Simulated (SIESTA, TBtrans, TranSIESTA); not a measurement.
# Green-function transport: two Pb(111) faces with their outer planes 3.7 Å apart, part 2 of 3

Aim: the current through two Pb(111) faces with their outer planes 3.7 Å apart as the bias grows, with the potential solved under bias. The current runs along the third cell vector; the first and last atoms are layers of the leads.

SIESTA 5.4.2, TranSIESTA 5.4.2 and TBtrans 5.4.2; PBEsol, numerical atomic orbitals (DZP), PseudoDojo norm-conserving files converted to PSML; Green functions with half-infinite leads (the session's first sound run).

So far. Step 2 (The electrode): SIESTA lists orbital radii in bohr. The longest on the lead's atoms, 7.57 bohr, is 4.00 Å, so two such orbitals overlap up to 8.01 Å; the nearest atoms of layers two apart are 11.80 Å apart. The projectors of the pseudopotentials let the Hamiltonian reach a little farther than the overlap. Step 3 (The junction at zero bias): The open region is not held to a fixed charge; it ends 7.2e-4 electron over neutrality, which is small.

### 4. T(E) at 0 V

This step: PBEsol, numerical atomic orbitals (DZP), PseudoDojo norm-conserving files converted to PSML; open system by non-equilibrium Green functions (TBtrans 5.4.2).

T(E) comes from the Green function of the saved Hamiltonian with both leads attached, energy by energy.

File TBT.fdf:

```
TS.Voltage 0 eV
%block TBT.k
  14 0 0 0.0
  0 14 0 0.0
  0 0 1 0.0
%endblock TBT.k
%block TBT.Contour.line
  from -1.02 eV to 1.02 eV
  delta 0.04 eV
  method mid-rule
%endblock TBT.Contour.line
TBT.T.Bulk true
TBT.DOS.Gf true
TBT.T.Eig 0
TBT.Elecs.Eta 0.0001 eV
%include DEV.fdf
```

The run is started by

```console
$ OMP_NUM_THREADS=1 mpirun -n 4 tbtrans TBT.fdf > main.tbt0.out
```

Output:

```text
[set-up: chosen lines alone; mixer, timer, moment and ruler lines and repeats of a warning are left out throughout]
                           *  WELCOME TO TBtrans  *
reinit: Reading from file TBT.fdf
reinit: System Label: DEV
tbt: Number of transport k-points = 100
tbt: Electronic temperature (reference)             =  300.0000 K
tbt: No applied bias
tbt:           >> Electrodes <<
tbt: >> Left
tbt:   Chemical shift                               =    0.000000 eV
tbt:   Electronic temperature                       =  300.000000 K
tbt:   Electrode self-energy imaginary Eta          =  0.1000E-03 eV
tbt: >> Right
tbt:   Chemical shift                               =    0.000000 eV
tbt:   Electronic temperature                       =  300.000000 K
tbt:   Electrode self-energy imaginary Eta          =  0.1000E-03 eV
ts:              >> TBtrans contour <<
 Left principal cell is perfect!
 Right principal cell is perfect!
Region (6): [A]-device
  [ 4 -- 9 ]
  [ 1 -- 3 ]
  [ 4 -- 5 ]
  [ 10 -- 12 ]
  [ 8 -- 9 ]
Region (4): [TRI] device region
tbt: [memory] sum of electrode and sparse: 4.567 MB
tbt: Estimated file size of DEV.TBT.nc: 4.268 MB
[...]
Currents (ensure entire Fermi function window):
Left -> Right, V [V] / I [A]:  0.00000     V /  0.00000     A
Left -> Right, V [V] / P [W]:  0.00000     V /  0.00000     W
```

Elapsed: 24 s, on 4 MPI ranks of Arm Neoverse V2, shared host; peak memory 0.17 GiB.

Numbers from this step:

```
transmission at the Fermi level : 0.8444
open channels of the lead       : 1.229
conductance                     : 0.8431 G₀
conductance per area            : 5.96e14 S/m²
thermopower                     : -1.407 μV/K
```

One spin. The transmission by energy, zero at the Fermi level:

energy (eV), transmission and a bar from the least value:
```
   -1.000       0.68 
   -0.920       0.70 ##
   -0.880       0.70 ##
   -0.800       0.71 ###
   -0.720       0.74 #####
   -0.640       0.76 #######
   -0.600       0.77 #######
   -0.520       0.80 #########
   -0.440       0.77 ########
   -0.360       0.79 #########
   -0.320       0.79 #########
   -0.240       0.77 ########
   -0.160       0.79 #########
   -0.120       0.80 ##########
   -0.040       0.84 #############
    0.000       0.84 #############
    0.040       0.85 ##############
    0.120       0.86 ##############
    0.160       0.85 ##############
    0.240       0.88 ################
    0.320       0.90 ##################
    0.360       0.93 ####################
    0.440       0.97 #######################
    0.520       0.96 ######################
    0.600       0.94 #####################
    0.640       0.93 ####################
    0.720       0.91 ##################
    0.800       0.92 ###################
    0.880       1.00 #########################
    0.920       1.01 ##########################
    1.000       1.06 ##############################
```

At the mean Fermi level; k in fractions of b1, b2. Transmission by k, the first 40 of 100 rows:

```csv
k1,k2,weight,t
-0.4286,-3.97e-17,0.0102,0.862
-0.3571,-4.71e-18,0.0102,1.09
-0.2857,-3.45e-18,0.0102,1.164
-0.2143,-1.99e-17,0.0102,0.9378
-0.1429,-1.73e-18,0.0102,0.8965
-0.07143,-8.63e-19,0.0102,0.8861
0,0,0.005102,0.8833
0.5,3.29e-17,0.005102,2.69e-10
-0.4286,0.07143,0.0102,0.6368
-0.3571,0.07143,0.0102,0.886
-0.2857,0.07143,0.0102,1.298
-0.2143,0.07143,0.0102,0.8263
-0.1429,0.07143,0.0102,0.9123
-0.07143,0.07143,0.0102,0.8925
0,0.07143,0.0102,0.8861
0.07143,0.07143,0.0102,0.8861
0.1429,0.07143,0.0102,0.8925
0.2143,0.07143,0.0102,0.9123
0.2857,0.07143,0.0102,0.8261
0.3571,0.07143,0.0102,1.298
0.4286,0.07143,0.0102,0.8861
0.5,0.07143,0.0102,0.6369
-0.4286,0.1429,0.0102,2.66e-9
-0.3571,0.1429,0.0102,0.799
-0.2857,0.1429,0.0102,0.8679
-0.2143,0.1429,0.0102,1.149
-0.1429,0.1429,0.0102,0.9628
-0.07143,0.1429,0.0102,0.9123
0,0.1429,0.0102,0.8965
0.07143,0.1429,0.0102,0.8925
0.1429,0.1429,0.0102,0.8965
0.2143,0.1429,0.0102,0.9123
0.2857,0.1429,0.0102,0.9628
0.3571,0.1429,0.0102,1.149
0.4286,0.1429,0.0102,0.8679
0.5,0.1429,0.0102,0.799
-0.4286,0.2143,0.0102,0.7867
-0.3571,0.2143,0.0102,0.7867
-0.2857,0.2143,0.0102,0.4828
-0.2143,0.2143,0.0102,0.7166
```

Mulliken DOS an atom, one spin over height of the atomic layer and energy from the Fermi level.

Values in states/eV, 22 rows by 6 columns, each cell a mean:
```
0.310 0.305 0.352 0.352 0.305 0.310
0.312 0.312 0.347 0.347 0.312 0.312
0.323 0.299 0.329 0.329 0.299 0.323
0.301 0.266 0.321 0.321 0.266 0.301
0.309 0.276 0.333 0.333 0.276 0.309
0.337 0.303 0.349 0.349 0.303 0.337
0.309 0.281 0.326 0.326 0.281 0.309
0.265 0.247 0.300 0.300 0.247 0.265
0.247 0.233 0.302 0.302 0.233 0.247
0.245 0.224 0.289 0.289 0.224 0.245
0.250 0.230 0.286 0.286 0.230 0.250
0.239 0.220 0.280 0.280 0.220 0.239
0.219 0.207 0.267 0.267 0.207 0.219
0.204 0.209 0.265 0.265 0.209 0.204
0.249 0.255 0.308 0.308 0.255 0.249
0.268 0.284 0.326 0.326 0.284 0.268
0.301 0.314 0.327 0.327 0.314 0.301
0.295 0.304 0.304 0.304 0.304 0.295
0.278 0.271 0.280 0.280 0.271 0.278
0.205 0.203 0.248 0.248 0.203 0.205
0.194 0.198 0.249 0.249 0.198 0.194
0.186 0.202 0.253 0.253 0.202 0.186
```
Columns: height of the atomic layer (Å) from 10.2 to 25.5 (not evenly spaced); rows upwards: energy from the Fermi level (eV) from -1 to 1.

One spin. Open channels of the lead against energy, zero at the Fermi level:

```csv
energy (eV),open channels of the lead
-1.000,1.05
-0.920,1.05
-0.800,1.05
-0.720,1.14
-0.600,1.23
-0.520,1.29
-0.440,1.26
-0.320,1.26
-0.240,1.17
-0.160,1.17
-0.040,1.23
0.000,1.23
0.040,1.29
0.160,1.26
0.240,1.26
0.320,1.26
0.440,1.38
0.520,1.44
0.600,1.38
0.720,1.32
0.800,1.41
0.920,1.53
1.000,1.54
```

One spin; device region. The density of states, device by energy, zero at the Fermi level; read off at these points:

```csv
energy (eV),"density of states, device (states/eV)"
-1.000,1.28
-0.960,1.28
-0.880,1.28
-0.840,1.29
-0.800,1.31
-0.720,1.56
-0.680,1.74
-0.640,1.78
-0.560,1.86
-0.520,1.88
-0.480,1.90
-0.440,1.78
-0.400,1.73
-0.360,1.72
-0.280,1.34
-0.240,1.35
-0.200,1.36
-0.120,1.40
-0.080,1.47
-0.040,1.48
0.000,1.50
0.040,1.56
0.080,1.53
0.120,1.51
0.200,1.60
0.240,1.55
0.280,1.54
0.360,1.77
0.400,1.77
0.440,1.89
0.480,2.01
0.520,1.97
0.560,1.90
0.640,1.80
0.680,1.70
0.720,1.84
0.800,1.89
0.840,1.92
0.880,1.96
0.960,1.95
1.000,1.92
```

The conductance is 0.843 G0. By hand: With G0 = 2e²/h = 77.48 µS, G = 0.843 × 77.48 µS = 65.3 µS, a resistance of 15.3 kΩ a cell. Mott's formula S = −(π²k²T/3e) d ln T/dE has the factor 7.33 µV/K × eV at 300 K; T(−0.05 eV) = 0.8371 and T(+0.05 eV) = 0.8497 give a slope of 0.149 per eV and S ≈ -1.10 µV/K, against -1.41 from the full integral. Per area that is a resistance of 0.00168 Ω µm², or 0.544 fΩ m² once the contact resistance of the lead's 1.248 channels (thermal mean) is taken off.

### 5. The open system under bias

This step: PBEsol, numerical atomic orbitals (DZP), PseudoDojo norm-conserving files converted to PSML; open system by non-equilibrium Green functions (TranSIESTA 5.4.2).

The lower lead's level is set to +0.1 eV and the upper one's to -0.1 eV. The run starts from the density of the voltage before, since a large jump in bias often fails to converge.

File DEV.fdf:

```
SystemLabel DEV
NumberOfAtoms 12
NumberOfSpecies 1
%block ChemicalSpeciesLabel
  1 82 Pb
%endblock ChemicalSpeciesLabel
LatticeConstant 1.0 Ang
%block LatticeVectors
  3.556747 0.000000 0.000000
  1.778374 3.080233 0.000000
  0.000000 0.000000 35.644790
%endblock LatticeVectors
AtomicCoordinatesFormat Ang
%block AtomicCoordinatesAndAtomicSpecies
  0.000000 0.000000 1.452036 1
  1.778374 1.026744 4.356108 1
  3.556747 2.053489 7.260180 1
  0.000000 0.000000 10.164251 1
  1.778374 1.026744 13.068323 1
  3.556747 2.053489 15.972395 1
  0.000000 0.000000 19.672395 1
  1.778374 1.026744 22.576467 1
  3.556747 2.053489 25.480539 1
  0.000000 0.000000 28.384611 1
  1.778374 1.026744 31.288683 1
  3.556747 2.053489 34.192754 1
%endblock AtomicCoordinatesAndAtomicSpecies
XC.Functional GGA
XC.Authors PBEsol
PAO.BasisSize DZP
PAO.EnergyShift 0.01 Ry
PAO.SplitNorm 0.15
Mesh.Cutoff 250 Ry
ElectronicTemperature 300 K
Spin non-polarized
MaxSCFIterations 120
SCF.MustConverge true
SCF.DM.Tolerance 0.002
SCF.H.Tolerance 0.03 eV
TS.SCF.DM.Tolerance 0.0001
TS.SCF.H.Tolerance 3.675e-04 Ry
SCF.Mixer.Method Pulay
SCF.Mixer.Weight 0.05
SCF.Mixer.History 4
WriteMullikenPop 1
%block kgrid.MonkhorstPack
  8 0 0 0.0
  0 8 0 0.0
  0 0 2 0.0
%endblock kgrid.MonkhorstPack
%block TS.Elecs
  Left
  Right
%endblock TS.Elecs
%block TS.Elec.Left
  HS ELEC.TSHS
  DM-init bulk
  chemical-potential Left
  semi-inf-direction -A3
  electrode-position 1
  bulk true
  Eta 0.0001 eV
  Out-of-core true
  tbt.Out-of-core false
%endblock TS.Elec.Left
%block TS.Elec.Right
  HS ELEC.TSHS
  DM-init bulk
  chemical-potential Right
  semi-inf-direction +A3
  electrode-position end -1
  bulk true
  Eta 0.0001 eV
  Out-of-core true
  tbt.Out-of-core false
%endblock TS.Elec.Right
%block TS.ChemPots
  Left
  Right
%endblock TS.ChemPots
%block TS.ChemPot.Left
  mu V/2
  contour.eq
    begin
      C-Left
      T-Left
    end
%endblock TS.ChemPot.Left
%block TS.Contour.C-Left
  part circle
  from -40.0 eV + V/2 to -10 kT + V/2
  points 25
  method g-legendre
%endblock TS.Contour.C-Left
%block TS.Contour.T-Left
  part tail
  from prev to inf
  points 10
  method g-fermi
%endblock TS.Contour.T-Left
%block TS.ChemPot.Right
  mu -V/2
  contour.eq
    begin
      C-Right
      T-Right
    end
%endblock TS.ChemPot.Right
%block TS.Contour.C-Right
  part circle
  from -40.0 eV - V/2 to -10 kT - V/2
  points 25
  method g-legendre
%endblock TS.Contour.C-Right
%block TS.Contour.T-Right
  part tail
  from prev to inf
  points 10
  method g-fermi
%endblock TS.Contour.T-Right
TS.Elecs.Neglect.Principal true
TS.Contours.Eq.Pole 2.5 eV
%block TS.Contours.nEq
  neq
%endblock TS.Contours.nEq
%block TS.Contour.nEq.neq
  part line
  from -|V|/2 - 5 kT to |V|/2 + 5 kT
  delta 0.02 eV
  method mid-rule
%endblock TS.Contour.nEq.neq
Diag.ParallelOverK true
SaveElectrostaticPotential true
DM.UseSaveDM true
SolutionMethod transiesta
TS.Voltage 0.2 eV
TS.SCF.dQ.Converge false
TS.Contours.nEq.Eta 0.005 eV
```

The run is started by

```console
$ OMP_NUM_THREADS=1 mpirun -n 4 siesta DEV.fdf > main.scf0.2.out
```

Output:

```text
[set-up: chosen lines alone; mixer, timer, moment and ruler lines and repeats of a warning are left out throughout]
                           *  WELCOME TO SIESTA  *
reinit: Reading from file DEV.fdf
reinit: System Label: DEV
Semicore shell(s) with 10 electrons included in the valence for Pb
# WARNING: This information might be incomplete!
siesta: System type = bulk
initatomlists: Number of atoms, orbitals, and projectors:     12   216   216
redata: Spin configuration                          = none
redata: Mesh Cutoff                                 =   250.0000 Ry
redata: Max. number of SCF Iter                     =      120
Total number of electrons:   168.000000
siesta: k-grid: Number of k-points = 77
Electrode: Left has very few k-points in the semi-infinite direction, at least 20 is recommended.
ts: Voltage                                         =    0.2000 Volts
ts: Electronic temperature                          =  300.000000 K
ts: Solution method                                 =    BTD
ts:           >> Electrodes <<
ts: >> Left
ts:   Semi-infinite direction for electrode         = negative wrt. E3
ts:   Chemical shift                                =    0.100000 eV
ts:   Electronic temperature                        =  300.000000 K
ts:   Bulk H, S in electrode region                 =    T
ts: >> Right
ts:   Semi-infinite direction for electrode         = positive wrt. E3
ts:   Chemical shift                                =   -0.100000 eV
ts:   Electronic temperature                        =  300.000000 K
ts:   Bulk H, S in electrode region                 =    T
ts:            >> Residual contour <<
ts:    Number of poles                              =   16
ts:    Number of poles                              =   16
ts:          >> Equilibrium contour <<
ts:         >> non-Equilibrium contour <<
 Left principal cell is perfect!
 Right principal cell is perfect!
Attempting to read DM, EDM from TSDE file... Succeeded...
                     *  WELCOME TO TRANSIESTA  *
InitMesh: MESH = 30 x 30 x 360 = 324000
InitMesh: Mesh cutoff (required, used) =   250.000   262.167 Ry
[...]
transiesta: Charge distribution, target =    168.00000
Total charge                  [Q]  :    168.00097
Device                        [D]  :     83.44515
Left                          [E1] :    41.44341
Left                 / device [C1] :     0.55621
Right                         [E2] :    41.44341
Right                / device [C2] :     0.55621
Other                         [O]  :      0.55659
Excess charge                [dQ]  :  9.74532E-04
ts-q:         D        E1        C1        E2        C2         dQ
ts-q:    83.452    41.443     0.690    41.443     0.285 -0.130E+00
[...]
iscf     Eharris(eV)        E_KS(eV)     FreeEng(eV)     dDmax    Ef(eV) dHmax(eV)
ts-scf:    1   -26190.351026   -26200.410365   -26200.410365  0.091500 -3.771705 17.882078
ts-q:   158.581    41.443  -148.248    41.443     0.910 -0.733E+02
ts-scf:    2   371684.269781    96808.085528    96808.085528158.884760 -3.771705**********
ts-q:    84.643    41.443     0.906    41.443     0.942  0.193E+01
ts-scf:    3   -25588.121605   -26207.341533   -26207.341533158.211371 -3.771705 31.576500
ts-q:    83.896    41.443     0.753    41.443     0.776  0.868E+00
ts-scf:    4   -26212.156020   -26211.279723   -26211.279723  0.925844 -3.771705 11.341323
ts-q:    83.699    41.443     0.736    41.443     0.709  0.588E+00
ts-scf:    5   -26208.455385   -26209.738856   -26209.738856  0.087329 -3.771705 10.769304
ts-q:    83.495    41.443     0.606    41.443     0.120 -0.336E+00
ts-scf:    6   -26171.218926   -26195.093900   -26195.093900  0.163567 -3.771705 24.142721
ts-q:   362.948    41.443    -0.329    41.443  -561.186 -0.283E+03
ts-scf:    7  5476084.077131  1673334.124312  1673334.124312458.796606 -3.771705**********
ts-q:    87.724    41.443     0.347    41.443   -12.143 -0.863E+01
ts-scf:    8  -133097.712125   -24710.311888   -24710.311888452.691776 -3.771705357.983182
ts-q:   185.325    41.443    -2.030    41.443  -208.321 -0.110E+03
ts-scf:    9   713339.311392   213499.459075   213499.459075132.640746 -3.771705**********
ts-q:    83.465    41.443     0.579    41.443    -0.276 -0.789E+00
ts-scf:   10   -31422.611294   -26180.351985   -26180.351985138.674408 -3.771705 40.019052
ts-q:    83.436    41.443     0.561    41.443     0.005 -0.555E+00
ts-scf:   11   -26202.411964   -26191.961627   -26191.961627  0.066842 -3.771705 27.810524
ts-q:    83.484    41.443     0.549    41.443     0.504 -0.201E-01
ts-scf:   12   -26211.875008   -26205.747488   -26205.747488  0.112939 -3.771705  1.378592
ts-q:    83.477    41.443     0.548    41.443     0.535  0.308E-02
[... 59 further cycles ...]
ts-scf:   72   -26205.947049   -26205.955187   -26205.955187  0.003537 -3.771705  0.032137
ts-q:    83.447    41.443     0.552    41.443     0.563  0.425E-02
ts-scf:   73   -26206.029833   -26205.991442   -26205.991442  0.002423 -3.771705  0.128609
ts-q:    83.447    41.443     0.551    41.443     0.558 -0.182E-03
ts-scf:   74   -26205.903426   -26205.948654   -26205.948654  0.004328 -3.771705  0.041931
ts-q:    83.446    41.443     0.551    41.443     0.560  0.112E-03
ts-scf:   75   -26205.960772   -26205.954630   -26205.954630  0.002139 -3.771705  0.016383
ts-q:    83.446    41.443     0.551    41.443     0.560  0.544E-03
ts-scf:   76   -26205.967551   -26205.960995   -26205.960995  0.000676 -3.771705  0.011886
ts-q:    83.446    41.443     0.551    41.443     0.560  0.613E-03
ts-scf:   77   -26205.955312   -26205.958137   -26205.958137  0.001013 -3.771705  0.011518
ts-q:    83.447    41.443     0.551    41.443     0.559  0.592E-03
ts-scf:   78   -26205.953575   -26205.955863   -26205.955863  0.000709 -3.771705  0.009284
ts-q:    83.447    41.443     0.552    41.443     0.559  0.101E-02
ts-scf:   79   -26205.952241   -26205.953966   -26205.953966  0.001798 -3.771705  0.003564
ts-q:    83.447    41.443     0.551    41.443     0.559  0.822E-03
ts-scf:   80   -26205.954644   -26205.954344   -26205.954344  0.000818 -3.771705  0.004479
ts-q:    83.447    41.443     0.551    41.443     0.559  0.799E-03
ts-scf:   81   -26205.957957   -26205.956154   -26205.956154  0.000326 -3.771705  0.006956
ts-q:    83.447    41.443     0.551    41.443     0.559  0.920E-03
ts-scf:   82   -26205.954326   -26205.955215   -26205.955215  0.000554 -3.771705  0.005000
ts-q:    83.447    41.443     0.551    41.443     0.559  0.953E-03
ts-scf:   83   -26205.954595   -26205.954898   -26205.954898  0.000073 -3.771705  0.004543
SCF Convergence by DM+H criterion
max |DM_out - DM_in|         :     0.0000731816
max |H_out - H_in|      (eV) :     0.0045430605
     Q(TS) - Q(dev)          :     0.0009530919
SCF cycle converged after 83 iterations
[...]
siesta: E_KS(eV) =           -22935.3530
[...]
Max    0.206085    constrained
[...]
Max    0.190179    constrained
[...]
transiesta: Charge distribution, target =    168.00000
Total charge                  [Q]  :    168.00095
Device                        [D]  :     83.44705
Left                          [E1] :    41.44341
Left                 / device [C1] :     0.55146
Right                         [E2] :    41.44341
Right                / device [C2] :     0.55904
Other                         [O]  :      0.55659
Excess charge                [dQ]  :  9.53092E-04
[...]
siesta: Final energy (eV):
siesta:  Band Struct. =   -2934.359842
siesta:       Kinetic =   11186.766873
siesta:       Hartree =    4536.576525
siesta:         Edftu =       0.000000
siesta:       Eso     =       0.000000
siesta:    Ext. field =       0.000000
siesta:         Exch. =   -6007.401459
siesta:         Corr. =    -447.315509
siesta:     Bulk bias =       0.000000
siesta:   Exch.-corr. =   -6454.716968
siesta:  Ion-electron =  -19507.918602
siesta:       Ion-ion =  -12696.060822
siesta:       Ekinion =       0.000000
siesta: D3 dispersion =       0.000000
siesta:         Total =  -22935.352994
ts:         E-dN  =      -0.708016
ts:     Band Stru =   -1471.276425
ts:       Kinetic =    5597.512292
ts:      Ion-elec =  -17189.265926
ts:         Total =  -26205.954898
siesta:         Fermi =      -3.771705
siesta: Atomic forces (eV/Ang):
siesta:      1   -0.000000   -0.000000   -0.031105
siesta:      2    0.000474    0.001331   -0.018444
siesta:      3   -0.001666   -0.005431    0.020165
siesta:      4    0.000569    0.002179   -0.083299
siesta:      5   -0.000583   -0.002617    0.108359
siesta:      6   -0.001105   -0.004501    0.173749
siesta:      7    0.001173    0.004173   -0.190179
siesta:      8    0.001116    0.004001   -0.092959
siesta:      9   -0.000674   -0.001919   -0.073418
siesta:     10    0.001117    0.004044    0.206085
siesta:     11   -0.000422   -0.001259   -0.005968
siesta:     12   -0.000000   -0.000000   -0.035368
siesta: ----------------------------------------
siesta:    Tot   -0.000001    0.000001   -0.022382
[...]
WARNING: BASIS_ENTHALPY and BASIS_HARRIS_ENTHALPY files are deprecated. They will be removed in future releases.
[...]
Mulliken Atomic Populations:
Atom #   charge [q] valence [e]  Species
     1     0.000000   14.000000  Pb
     2     0.000150   13.999850  Pb
     3     0.002418   13.997582  Pb
     4    -0.003910   14.003910  Pb
     5    -0.009080   14.009080  Pb
     6     0.008048   13.991952  Pb
     7     0.011895   13.988105  Pb
     8    -0.008895   14.008895  Pb
     9    -0.000353   14.000353  Pb
    10    -0.001175   14.001175  Pb
    11    -0.000049   14.000049  Pb
    12    -0.000000   14.000000  Pb
--------------------
 Total    -0.000953
[...]
Job completed
Job completed
```

The job ended after 4.1 min (4 MPI ranks; peak memory 0.82 GiB).

Numbers from this step:

```yaml
excess_charge_of_the_open_region: 9.53e-4 e
```

Electrostatic, planar mean. The potential energy less that at 0 V, bias 0.2 V by z:

```csv
z (Å),"potential energy less that at 0 V, bias 0.2 V (eV)"
0,0.1000
1,0.100
2,0.100
3,0.100
4,0.101
5,0.101
6,0.102
7,0.103
8,0.107
9,0.0847
10,0.0478
11,0.0344
12,0.0320
13,0.0332
14,0.0339
15,0.0416
16,0.0503
17,0.0349
18,-0.0117
19,-0.0494
20,-0.0539
21,-0.0447
22,-0.0410
23,-0.0413
24,-0.0399
25,-0.0426
26,-0.0614
27,-0.0972
28,-0.101
29,-0.0980
30,-0.0986
31,-0.0992
32,-0.0997
33,-0.100
34,-0.100
35,-0.101
```

The open region is not held to a fixed charge; it ends 9.5e-4 electron over neutrality, which is small. Over a third of the bias falls in the electrode layers or within 2 Å of them; a longer scattering region was not tried.

(Continued in part 3 of 3.)

[Logs are printed without paths, hosts, clocks, repeated set-up lines and the standing remarks that a program may print on its own settings, such as how far it seeks lower states.]

[Hosts, paths, dates, database ids (printed as entryN), source tags and the programs' standing remarks are cut or masked in the printed files.]

[The hand estimate by Mott's formula is printed only where it lies within 25 % of the full integral.]
